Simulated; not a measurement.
## SiPb (model cell, started as zinc blende): heat capacity C_V against temperature, fitted and tested on a withheld row

System: SiPb (model cell, started as zinc blende), 1 Pb and 1 Si in the cell, space group F-43m. Cell as run: a = 4.337, b = 4.337, c = 4.337 Å, angles 60.0, 60.0, 60.0°, 2 atoms. From the study “Lattice dynamics of SiPb (model cell, started as zinc blende)”.

Method: DFT LDA, scalar-relativistic, plane waves, PAW. Settings shared by all rows: cutoff 420 eV, 12×12×12 k-mesh, 4×4×4 q-mesh, Methfessel-Paxton occupations, smearing width 0.15 eV. The program's warnings: eigensolver not converged and phonon interpolation lacks quadrupole term. Spin-orbit coupling is left out, which can matter for the heavy elements here. A phonon run warned that its eigensolver left some bands unconverged in a pass. The starting cell was built on a prototype and not taken from a measurement, so the phase need not exist. These are harmonic frequencies at zero temperature: anharmonic shifts, linewidths and thermal expansion are left out.

Harmonic thermodynamic functions per atom, from the density of states. Interpolated from a 4×4×4 q mesh.

Computed values, one withheld:

| temperature (K) | heat capacity C_V (J/mol-atom/K) |
| --- | --- |
| 0 | 0.00 |
| 50 | 9.66 |
| 100 | 14.86 |
| 200 | 20.89 |
| 300 | 22.94 |
| 400 | ? |
| 500 | 24.18 |
| 600 | 24.40 |
| 700 | 24.54 |
| 800 | 24.64 |
| 900 | 24.70 |
| 1000 | 24.74 |

What heat capacity C_V should the row at temperature = 400 K hold? Fit a suitable law to the other rows.

**Law.** At high temperature the harmonic heat capacity approaches 3R as C_V = 3R (1 − Θ²/20T² + b/T⁴), a parabola in 1/T², with Θ the second-moment Debye temperature. Only rows above 0.85 × 3R are used. In symbols, C_V = c0 + c1 w + c2 w², w = 10⁴/T², with heat capacity C_V in J/mol-atom/K.

**Fit.** Least squares on 7 rows gives c0 = 24.9371, c1 = -19.581 and c2 = 14.4724.

| temperature (K) | w | computed | fit | computed − fit |
| --- | --- | --- | --- | --- |
| 300 | 0.11111 | 22.94 | 22.940 | 0.000 |
| 500 | 0.04 | 24.18 | 24.177 | 0.003 |
| 600 | 0.027778 | 24.40 | 24.404 | -0.004 |
| 700 | 0.020408 | 24.54 | 24.544 | -0.004 |
| 800 | 0.015625 | 24.64 | 24.635 | 0.005 |
| 900 | 0.012346 | 24.70 | 24.698 | 0.002 |
| 1000 | 0.01 | 24.74 | 24.743 | -0.003 |

The intercept, 24.94, stands against 3R = 24.94 J/(mol K). From the linear term, Θ = √(−20 × 10⁴ c1 / c0) = 396 K.

**Prediction.** At temperature = 400 K, w = 0.0625, so the law predicts 23.770 J/mol-atom/K. The computed value is 23.77 J/mol-atom/K, within one unit of its last digit of the prediction. The row lies between fitted rows, so this is an interpolation. The miss is of the size of the rounding of the printed values.

Measured cost: 10 min on 4 threads of Arm Neoverse N1, shared host (DFPT phonons, LDA, SiPb, 2 atoms, k-mesh 12×12×12, cutoff 420 eV, q-mesh 4×4×4).

[Hosts, paths, dates, database ids (printed as entryN), source tags and the programs' standing remarks are cut or masked in the printed files.]
